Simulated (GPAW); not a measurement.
**Ag L₃ ELNES/XANES of ZnAg (Cmmm) from DFT**

What does one-electron theory with a core hole give for the Ag L₃ edge of ZnAg (Cmmm)?

Calculated with GPAW 26.7.0; X-ray absorption from dipole matrix elements to empty bands, plane-wave PAW LDA.

**1. Set-up**

It takes space group Cmmm (No. 65, orthorhombic). The conventional cell has a = 3.102 Å, b = 4.599 Å, c = 4.429 Å, α = 90.00°, β = 90.00°, γ = 90.00°. Nearest to Ag lie 4 Zn at 2.70 Å and 4 Ag at 2.77 Å. Zn has 4 Ag at 2.70 Å and 4 Zn at 2.77 Å nearest. Farther neighbours are not listed.

**2. Ground state of the crystal**

A plain self-consistent run shows whether there is a gap, which decides the set-up of the core-hole run.

Contents of scf.py:

```python
import numpy as np
from ase import Atoms
from ase.parallel import parprint, paropen
from gpaw import GPAW, PW, FermiDirac, Mixer, MixerDif, setup_paths
from gpaw.test import gen
setup_paths.insert(0, '.')
gen('Ag', name='nch2p', xcname='LDA', corehole=(2, 1, 0), write_xml=True)
from gpaw.mpi import world
world.barrier()

atoms = Atoms('AgZn',
    cell=[[1.55083222, -2.29968166, 0],
     [1.55083222, 2.29968166, 0],
     [0, 0, 4.42916164]],
    scaled_positions=[[0, 0, 0],
     [0.5, 0.5, 0.5]],
    pbc=True)
atoms.calc = calc = GPAW(legacy_gpaw=True, mode=PW(430, force_complex_dtype=True), xc='LDA', setups={0: 'nch2p'},
    kpts={'size': (10, 10, 6), 'gamma': True}, occupations=FermiDirac(0.05),
    charge=0, mixer=Mixer(0.1, 5, 50), maxiter=150,
    convergence={'density': 0.0001, 'eigenstates': 1e-6}, txt='scf.txt')
energy = atoms.get_potential_energy() + calc.get_reference_energy()
ef = calc.get_fermi_level()
out = dict(energy=energy, fermi=ef, forces=atoms.get_forces().tolist())
parprint(f'all-electron energy {energy:.4f} eV, Fermi level {ef:.4f} eV')
ev = np.array([[calc.get_eigenvalues(k, s) for k in range(len(calc.get_ibz_k_points()))] for s in range(calc.get_number_of_spins())])
out['homo'], out['lumo'], out['counts'] = ev[ev < ef].max(), ev[ev > ef].min(), sorted(set((ev < ef).sum((0, 2)).tolist()))
out['filled'] = (ev[:, 0] < ef).sum(1).tolist()
import json
with paropen('out.json', 'w') as f:
    json.dump(out, f)
```

On the command line:

```
OMP_NUM_THREADS=1 mpirun -n 4 gpaw python scf.py
```

Numbers of over 12 decimals in the logs are rounded to 6 here.

The program printed:

```text
Input parameters:
  convergence: {density: 0.0001,
                eigenstates: 1e-06}
  kpts: {gamma: True,
         size: (10, 10, 6)}
  maxiter: 150
  mixer: {backend: pulay,
          beta: 0.1,
          method: separate,
          nmaxold: 5,
          weight: 50}
  mode: {ecut: 430.0,
         force_complex_dtype: True,
         name: pw}
  occupations: {fixmagmom: False,
                name: fermi-dirac,
                width: 0.05}
  setups: {0: nch2p}

Initialize ...

[... PAW data sets ...]

Reference energy: -193252.433957  # eV

Spin-paired calculation

[... convergence settings ...]
Symmetries present (total): 8
  [... symmetry matrices ...]

600 k-points: 10 x 10 x 6 Monkhorst-Pack grid + [1/20,1/20,1/12]
124 k-points in the irreducible part of the Brillouin zone
       k-points in crystal coordinates                weights
   0:     0.00000000    0.00000000    0.00000000          1/600
   1:     0.00000000    0.00000000    0.16666667          2/600
   2:     0.00000000    0.00000000    0.33333333          2/600
   3:     0.00000000    0.00000000    0.50000000          1/600
   4:     0.10000000   -0.10000000    0.00000000          2/600
   5:     0.10000000   -0.10000000    0.16666667          4/600
   6:     0.10000000   -0.10000000    0.33333333          4/600
   7:     0.10000000   -0.10000000    0.50000000          2/600
   8:     0.10000000    0.00000000    0.00000000          4/600
   9:     0.10000000    0.00000000    0.16666667          8/600
          ...
 123:     0.50000000    0.50000000    0.50000000          1/600

Wave functions: Plane wave expansion
  Cutoff energy: 430.000 eV
  Number of coefficients (min, max): 630, 651
  Pulay-stress correction: 0.000000 eV/Ang^3 (de/decut=0.000000)
  Using FFTW library
  Wavefunction extrapolation:
    Improved wavefunction reuse through dual PAW basis

Occupation numbers: Fermi-Dirac:
  width: 0.0500  # eV

Eigensolver
   Davidson(niter=2)

Densities:
  Coarse grid: 14*14*24 grid
  Fine grid: 28*28*48 grid
  Total Charge: 0.000000

Density mixing:
  Method: separate
  Backend: pulay
  Linear mixing parameter: 0.1
  old densities: 5
  Width of damping distribution: 1.1
  Damping of long wavelength oscillations: 50

[... Hamiltonian set-up ...]
Number of atoms: 2
Number of atomic orbitals: 21
Number of bands in calculation: 21
Number of valence electrons: 29
Bands to converge: occupied

... initialized

Initializing position-dependent things.

Density initialized from atomic densities
Creating initial wave functions:
  21 bands from LCAO basis set

           Zn

       Ag

Atomic positions and initial magnetic moments

Positions:
   0 Ag     0.000000    0.000000    0.000000    ( 0.0000,  0.0000,  0.0000)
   1 Zn     1.550832    0.000000    2.214581    ( 0.0000,  0.0000,  0.0000)

Unit cell:
           periodic     x           y           z      points  spacing
  1. axis:    yes    1.550832   -2.299682    0.000000    14     0.1837
  2. axis:    yes    1.550832    2.299682    0.000000    14     0.1837
  3. axis:    yes    0.000000    0.000000    4.429162    24     0.1845

  Lengths:   2.773737   2.773737   4.429162
  Angles:   90.000000  90.000000 112.011051

Effective grid spacing dv^(1/3) = 0.1887

iter:   1    -6.262482
iter:   2    -6.124028   -1.56  -1.48
iter:   3    -5.887247   -1.80  -1.54
iter:   4    -5.882664   -3.59  -1.92
iter:   5    -6.042620   -2.10  -1.90
iter:   6    -5.884051   -2.59  -1.86
iter:   7    -5.861068   -2.74  -2.27
iter:   8    -5.859087   -3.92  -2.96
iter:   9    -5.857939c  -4.11  -3.45
iter:  10    -5.857938c  -5.71  -3.85
iter:  11    -5.858024c  -5.45  -3.89
iter:  12    -5.857927c  -5.37  -3.82
iter:  13    -5.857919c  -6.40c -4.12c

Converged after 13 iterations.

Dipole moment: (-0.000000, -0.000000, -0.000000) |e|*Ang

Energy contributions relative to reference atoms: (reference = -193252.433957)

Kinetic:         -6.042555
Potential:       +6.101164
External:        +0.000000
XC:              -6.070555
Entropy (-ST):   -0.004813
Local:           +0.156434
SIC:             +0.000000
--------------------------
Free energy:     -5.860325
Extrapolated:    -5.857919

Showing only first 2 kpts
 Kpt  Band  Eigenvalues  Occupancy
  0    12      3.47849    2.00000
  0    13      3.59732    2.00000
  0    14      6.05369    2.00000
  0    15      9.47084    0.00000

  1    12      3.40628    2.00000
  1    13      3.59248    2.00000
  1    14      4.70197    2.00000
  1    15     11.25306    0.00000

Fermi level: 7.57656

No gap
No difference between direct/indirect transitions

Forces in eV/Ang:
  0 Ag    0.00000    0.00000    0.00000
  1 Zn   -0.00000    0.00000    0.00000
Scalar-relativistic atomic LDA calculation for Ag (Silver, Z=47)
Core hole in 2p state (2p occupation: 6.0)
750 radial gridpoints.
|------------------------------------------------|
|------------------------------------------------|
[... the atom generator's iteration count ...]

Energy contributions:
-------------------------
Kinetic:    +5510.000836
XC:          -144.101411
Potential: -10674.873107
-------------------------
Total:      -5308.973682

state      eigenvalue         ekin         rmax
-----------------------------------------------
1s^2.0 :  -928.776947  1179.357643        0.020
2s^2.0 :  -136.824728   242.894140        0.114
2p^6.0 :  -122.903624   232.029195        0.091
3s^2.0 :   -25.066491    67.390895        0.333
3p^6.0 :   -20.478896    62.614659        0.326
3d^10.0:   -13.189680    56.492786        0.273
4s^2.0 :    -3.490816    17.123243        0.822
4p^6.0 :    -2.156374    14.169811        0.875
4d^10.0:    -0.281652     7.720670        1.037
5s^1.0 :    -0.173029     1.452445        2.486
5p^0.0 :    -0.031010     0.511555        3.670
-----------------------------------------------
(units: Bohr and Hartree)

Generating PAW setup
Kinetic energy of the core from tauc = 5480.834994470322
Cutoffs:
rc(s)=2.430
rc(p)=2.510
rc(d)=2.230
rc(vbar)=2.460
rc(comp)=2.370
rc(nct)=2.510

Kinetic energy of the core states: 5346.322821
Charge: 0.0
Core electrons: 30.0
Valence electrons: 17.0
Pseudo-core charge: 0.069447
Shape function alpha=1.780
Pseudo-electron charge 6.189384
state    eigenvalue         norm
--------------------------------
5s(1) :    -0.173029     1.052842
*s    :     0.826971
4p(6) :    -2.156374     0.098157
5p(0) :    -0.031010     1.000632
4d(10):    -0.281652     0.447815
*d    :     0.718348
--------------------------------

Diagonalizing with gridspacing h=0.050

state   all-electron     PAW
-------------------------------
5s:      -0.173029    -0.173164
4p:      -2.156374    -2.156890
4d:      -0.281652    -0.282465
*f:                    0.070818
-------------------------------
all-electron energy -193258.2919 eV, Fermi level 7.5766 eV
```

Wall time 7.2 s (4 MPI ranks of Intel Xeon 6975P-C (Granite Rapids), shared host); peak memory 0.17 GiB; 28 s of CPU time.

The mesh shows no gap, so the system is treated as a metal and the core electron is put at the Fermi level (neutral cell).

**3. Spectrum without a core hole, Ag atom 1**

This cheap baseline ignores the attraction of the hole: it shows the absorber's empty states as they are in the ground state. The data set with a hole of occupation 0 only carries the core orbital.

The absorber has 4 Zn at 2.70 Å, 4 Ag at 2.77 Å, 2 Ag at 3.10 Å and 4 Zn at 3.19 Å (cube and octahedron, as in bcc, site symmetry mmm).

Contents of xas.py:

```python
import numpy as np
from ase import Atoms
from ase.parallel import parprint, paropen
from gpaw import GPAW, PW, FermiDirac, Mixer, MixerDif, setup_paths
from gpaw.test import gen
setup_paths.insert(0, '.')
gen('Ag', name='nch2p', xcname='LDA', corehole=(2, 1, 0), write_xml=True)
from gpaw.mpi import world
world.barrier()

atoms = Atoms('AgZn',
    cell=[[1.55083222, -2.29968166, 0],
     [1.55083222, 2.29968166, 0],
     [0, 0, 4.42916164]],
    scaled_positions=[[0, 0, 0],
     [0.5, 0.5, 0.5]],
    pbc=True)
atoms.calc = calc = GPAW(legacy_gpaw=True, mode=PW(430, force_complex_dtype=True), xc='LDA', setups={0: 'nch2p'},
    kpts={'size': (13, 13, 8), 'gamma': True}, occupations=FermiDirac(0.1),
    charge=0, mixer=Mixer(0.1, 5, 50), maxiter=150,
    convergence={'density': 0.0001, 'eigenstates': 1e-6}, txt='scf.txt')
energy = atoms.get_potential_energy() + calc.get_reference_energy()
ef = calc.get_fermi_level()
out = dict(energy=energy, fermi=ef, forces=atoms.get_forces().tolist())
parprint(f'all-electron energy {energy:.4f} eV, Fermi level {ef:.4f} eV')
ev = np.array([[calc.get_eigenvalues(k, s) for k in range(len(calc.get_ibz_k_points()))] for s in range(calc.get_number_of_spins())])
out['homo'], out['lumo'], out['counts'] = ev[ev < ef].max(), ev[ev > ef].min(), sorted(set((ev < ef).sum((0, 2)).tolist()))
out['filled'] = (ev[:, 0] < ef).sum(1).tolist()

from ase.units import Ha
from gpaw.xas import dipole_matrix_elements
nb = int(calc.get_number_of_electrons() / 2) + 22
top = nb
nscf = calc.fixed_density(kpts={'size': (7, 7, 4), 'gamma': True},
    convergence={'eigenstates': 1.0}, txt='nscf.txt')
nscf.diagonalize_full_hamiltonian(nbands=nb)
cell = atoms.cell.array
ops = [cell.T @ U.T @ np.linalg.inv(cell.T) for U in nscf.wfs.kd.symmetry.op_scc]
E = np.arange(-25, 34, 0.1)
fwhm = np.interp(E, [4, 25], [2.4, 3.5])
Y, X, zero, highest = 0, 0, 1e9, 1e9
for spin in range(nscf.get_number_of_spins()):
    wfs = nscf.wfs
    mine = wfs.bd.get_slice()  # this rank's bands
    A = dipole_matrix_elements(wfs.setups[0])
    eps = np.zeros((wfs.kd.nibzkpts, nb))
    d = np.zeros((3, A.shape[1], wfs.kd.nibzkpts, nb), complex)
    for kpt in wfs.kpt_u:
        if kpt.s == spin and 0 in kpt.P_ani:
            eps[kpt.k, mine] = kpt.eps_n * Ha
            d[:, :, kpt.k, mine] = (kpt.weight * wfs.nspins / 2) ** 0.5 * np.inner(A, kpt.P_ani[0])
    world.sum(eps)
    world.sum(d)
    T = np.einsum('amkn,bmkn->abkn', d, d.conj()).real
    T = sum(np.einsum('ai,ijkn,bj->abkn', R, T, R) for R in ops) / len(ops)
    empty = eps > ef
    zero, highest = min(zero, eps[empty].min()), min(highest, eps[:, top - 1].min())
    lines = [(eps, T, empty)] if spin == 0 else lines + [(eps, T, empty)]
for eps, T, empty in lines:
    f = np.einsum('aakn->akn', T).reshape(3, -1)
    x = eps.ravel() - zero
    w = np.interp(x, E, fwhm) / 2.35482
    g = np.exp(-0.5 * ((E[:, None] - x) / w) ** 2) / (w * (2 * np.pi) ** 0.5)
    Y = Y + (f * empty.ravel()) @ g.T
    X = X + (f * ~empty.ravel()) @ g.T
out.update(E=E.round(2).tolist(), xas=Y.tolist(), xes=X.tolist(), zero=zero, valid=highest - zero, nk=len(eps), nb=nb)
for i in range(0, len(E), 10):
    parprint(f'{E[i]:7.2f}', *(f'{v:10.3e}' for v in Y[:, i]))
import json
with paropen('out.json', 'w') as f:
    json.dump(out, f)
```

On the command line:

```
OMP_NUM_THREADS=1 mpirun -n 4 gpaw python xas.py
```

The program printed:

```text
Input parameters:
  convergence: {density: 0.0001,
                eigenstates: 1e-06}
  kpts: {gamma: True,
         size: (13, 13, 8)}
  maxiter: 150
  mixer: {backend: pulay,
          beta: 0.1,
          method: separate,
          nmaxold: 5,
          weight: 50}
  mode: {ecut: 430.0,
         force_complex_dtype: True,
         name: pw}
  occupations: {fixmagmom: False,
                name: fermi-dirac,
[...]
*d    :     0.718348
--------------------------------

Diagonalizing with gridspacing h=0.050

state   all-electron     PAW
-------------------------------
5s:      -0.173029    -0.173164
4p:      -2.156374    -2.156890
4d:      -0.281652    -0.282465
*f:                    0.070818
-------------------------------
all-electron energy -193258.3003 eV, Fermi level 7.5274 eV
[...]
32.00  3.433e-06  3.542e-06  3.716e-06
  33.00  3.413e-06  3.617e-06  3.747e-06
[key lines of the parts left out:]
Converged after 14 iterations.
Dipole moment: (-0.000000, 0.000000, -0.000000) |e|*Ang
Free energy:     -5.873276
Fermi level: 7.52739
```

It took 16 s on 4 MPI ranks; peak memory 0.24 GiB.

The Ag L₃ spectrum, Ag atom 1, no core hole (energy from the lowest empty level; intensity scaled to a mean of 1 over the first 20 eV; polarised curves are means over the symmetry-equivalent atoms):

| E (eV) | isotropic | ε ∥ x | ε ∥ y | ε ∥ z |
| --- | --- | --- | --- | --- |
| -2.00 | 0.04 | 0.04 | 0.04 | 0.04 |
| -1.25 | 0.14 | 0.15 | 0.14 | 0.15 |
| -0.50 | 0.37 | 0.38 | 0.34 | 0.39 |
| 0.25 | 0.64 | 0.66 | 0.57 | 0.71 |
| 1.00 | 0.88 | 0.88 | 0.75 | 1.00 |
| 1.75 | 1.05 | 1.04 | 0.90 | 1.20 |
| 2.50 | 1.17 | 1.16 | 1.04 | 1.32 |
| 3.25 | 1.22 | 1.21 | 1.12 | 1.33 |
| 4.00 | 1.16 | 1.15 | 1.10 | 1.23 |
| 4.75 | 1.05 | 1.03 | 1.01 | 1.09 |
| 5.50 | 0.96 | 0.95 | 0.93 | 1.01 |
| 6.25 | 0.96 | 0.96 | 0.91 | 1.01 |
| 7.00 | 1.01 | 1.00 | 0.97 | 1.06 |
| 7.75 | 1.03 | 1.01 | 1.01 | 1.06 |
| 8.50 | 0.97 | 0.95 | 0.98 | 0.97 |
| 9.25 | 0.89 | 0.89 | 0.91 | 0.87 |
| 10.00 | 0.89 | 0.90 | 0.92 | 0.85 |
| 10.75 | 1.00 | 0.99 | 1.06 | 0.95 |
| 11.50 | 1.13 | 1.12 | 1.20 | 1.06 |
| 12.25 | 1.16 | 1.16 | 1.22 | 1.09 |
| 13.00 | 1.08 | 1.11 | 1.12 | 1.00 |
| 13.75 | 0.96 | 1.01 | 0.98 | 0.89 |
| 14.50 | 0.88 | 0.93 | 0.89 | 0.81 |
| 15.25 | 0.82 | 0.86 | 0.82 | 0.77 |
| 16.00 | 0.79 | 0.81 | 0.79 | 0.76 |
| 16.75 | 0.80 | 0.81 | 0.80 | 0.80 |
| 17.50 | 0.90 | 0.89 | 0.90 | 0.90 |
| 18.25 | 1.06 | 1.05 | 1.08 | 1.06 |
| 19.00 | 1.22 | 1.20 | 1.25 | 1.21 |
| 19.75 | 1.32 | 1.28 | 1.35 | 1.31 |
| 20.50 | 1.33 | 1.29 | 1.36 | 1.36 |
| 21.25 | 1.30 | 1.24 | 1.31 | 1.35 |
| 22.00 | 1.24 | 1.18 | 1.25 | 1.30 |
| 22.75 | 1.19 | 1.13 | 1.21 | 1.23 |
| 23.50 | 1.15 | 1.12 | 1.17 | 1.17 |
| 24.25 | 1.13 | 1.12 | 1.13 | 1.14 |
| 25.00 | 1.13 | 1.13 | 1.10 | 1.15 |
| 25.75 | 1.13 | 1.14 | 1.09 | 1.16 |
| 26.50 | 1.13 | 1.13 | 1.09 | 1.16 |
| 27.25 | 1.11 | 1.12 | 1.08 | 1.12 |
| 28.00 | 1.07 | 1.10 | 1.05 | 1.05 |
| 28.75 | 1.03 | 1.08 | 1.02 | 0.99 |
| 29.50 | 0.99 | 1.04 | 0.98 | 0.95 |
| 30.25 | 0.96 | 1.00 | 0.95 | 0.94 |
| 31.00 | 0.94 | 0.95 | 0.93 | 0.95 |
| 31.75 | 0.93 | 0.90 | 0.92 | 0.96 |

Main maxima below 30 eV (height): 3.2 eV (1.22), 7.6 eV (1.03), 12.0 eV (1.16) and 20.4 eV (1.34). At an L edge the dipole rule selects empty d and s states; the absorber's d shell is nominally full, so the onset shows only d character mixed into the empty bands.

The same matrix elements for filled bands give the Ag L₃ emission of Ag atom 1 (ground-state approximation; energy from the lowest empty level, largest value 1):

| E (eV) | emission |
| --- | --- |
| -24.00 | 0.00 |
| -23.25 | 0.00 |
| -22.50 | 0.00 |
| -21.75 | 0.00 |
| -21.00 | 0.00 |
| -20.25 | 0.00 |
| -19.50 | 0.00 |
| -18.75 | 0.00 |
| -18.00 | 0.00 |
| -17.25 | 0.00 |
| -16.50 | 0.00 |
| -15.75 | 0.00 |
| -15.00 | 0.00 |
| -14.25 | 0.00 |
| -13.50 | 0.00 |
| -12.75 | 0.00 |
| -12.00 | 0.00 |
| -11.25 | 0.00 |
| -10.50 | 0.00 |
| -9.75 | 0.01 |
| -9.00 | 0.03 |
| -8.25 | 0.07 |
| -7.50 | 0.18 |
| -6.75 | 0.39 |
| -6.00 | 0.69 |
| -5.25 | 0.94 |
| -4.50 | 0.98 |
| -3.75 | 0.75 |
| -3.00 | 0.42 |
| -2.25 | 0.20 |
| -1.50 | 0.09 |
| -0.75 | 0.05 |
| 0.00 | 0.03 |
| 0.75 | 0.01 |
| 1.50 | 0.00 |
| 2.25 | 0.00 |
| 3.00 | 0.00 |

Emission maxima: -4.8 eV (1.00).

**4. Reference energy of the supercell**

The photon energy needs a difference of total energies, so the cell and mesh of the coming hole run are first run without a hole.

scf.py, as its differences from that of step 2:

```diff
@@ -10,11 +10,25 @@
 
-atoms = Atoms('AgZn',
-    cell=[[1.55083222, -2.29968166, 0],
-     [1.55083222, 2.29968166, 0],
-     [0, 0, 4.42916164]],
+atoms = Atoms('Ag8Zn8',
+    cell=[[-4.65249666, -2.29968166, -4.42916164],
+     [4.65249666, 2.29968166, -4.42916164],
+     [-1.55083222, -6.89904498, 0]],
     scaled_positions=[[0, 0, 0],
-     [0.5, 0.5, 0.5]],
+     [0.5, 0.5, 0],
+     [0.625, 0.375, 0.25],
+     [0.25, 0.75, 0.5],
+     [0.75, 0.25, 0.5],
+     [0.375, 0.625, 0.75],
+     [0.125, 0.875, 0.25],
+     [0.875, 0.125, 0.75],
+     [0.5625, 0.9375, 0.125],
+     [0.0625, 0.4375, 0.125],
+     [0.1875, 0.3125, 0.375],
+     [0.8125, 0.6875, 0.625],
+     [0.3125, 0.1875, 0.625],
+     [0.9375, 0.5625, 0.875],
+     [0.6875, 0.8125, 0.375],
+     [0.4375, 0.0625, 0.875]],
     pbc=True)
 atoms.calc = calc = GPAW(legacy_gpaw=True, mode=PW(430, force_complex_dtype=True), xc='LDA', setups={0: 'nch2p'},
-    kpts={'size': (10, 10, 6), 'gamma': True}, occupations=FermiDirac(0.05),
+    kpts={'size': (3, 3, 3), 'gamma': True}, occupations=FermiDirac(0.1),
     charge=0, mixer=Mixer(0.1, 5, 50), maxiter=150,
```

On the command line:

```
OMP_NUM_THREADS=1 mpirun -n 4 gpaw python scf.py
```

The program printed:

```text
Input parameters:
  convergence: {density: 0.0001,
                eigenstates: 1e-06}
  kpts: {gamma: True,
         size: (3, 3, 3)}
  maxiter: 150
  mixer: {backend: pulay,
          beta: 0.1,
          method: separate,
          nmaxold: 5,
          weight: 50}
  mode: {ecut: 430.0,
         force_complex_dtype: True,
         name: pw}
  occupations: {fixmagmom: False,
                name: fermi-dirac,
[...]
*s    :     0.826971
4p(6) :    -2.156374     0.098157
5p(0) :    -0.031010     1.000632
4d(10):    -0.281652     0.447815
*d    :     0.718348
--------------------------------

Diagonalizing with gridspacing h=0.050

state   all-electron     PAW
-------------------------------
5s:      -0.173029    -0.173164
4p:      -2.156374    -2.156890
4d:      -0.281652    -0.282465
*f:                    0.070818
-------------------------------
all-electron energy -1546066.5200 eV, Fermi level 7.4126 eV
[key lines of the parts left out:]
Converged after 16 iterations.
Dipole moment: (-0.000000, 0.000000, 0.000000) |e|*Ang
Free energy:    -47.112923
Fermi level: 7.41260
```

Run time: 49 s. Hardware: 4 MPI ranks; peak memory 0.31 GiB.

Reference energy: -1546066.520 eV with the cores included.

[end of part 1 of 3]

[Banner, clock and machine lines of the logs are left out without a mark of their own.]

[Logs are printed without paths, hosts, clocks, repeated set-up lines and the standing remarks that a program may print on its own settings, such as how far it seeks lower states.]

[Hosts, paths, dates, database ids (printed as entryN), source tags and the programs' standing remarks are cut or masked in the printed files.]

[Lists of maxima count a maximum above −3 eV only where it reaches 4 % of the highest in the window and stands out from its surroundings by 2 % of it (1.5 % where it reaches 55 %); shoulders and weaker maxima are passed over, and of the rest the first, up to two pre-edge ones and the few strongest are named.]
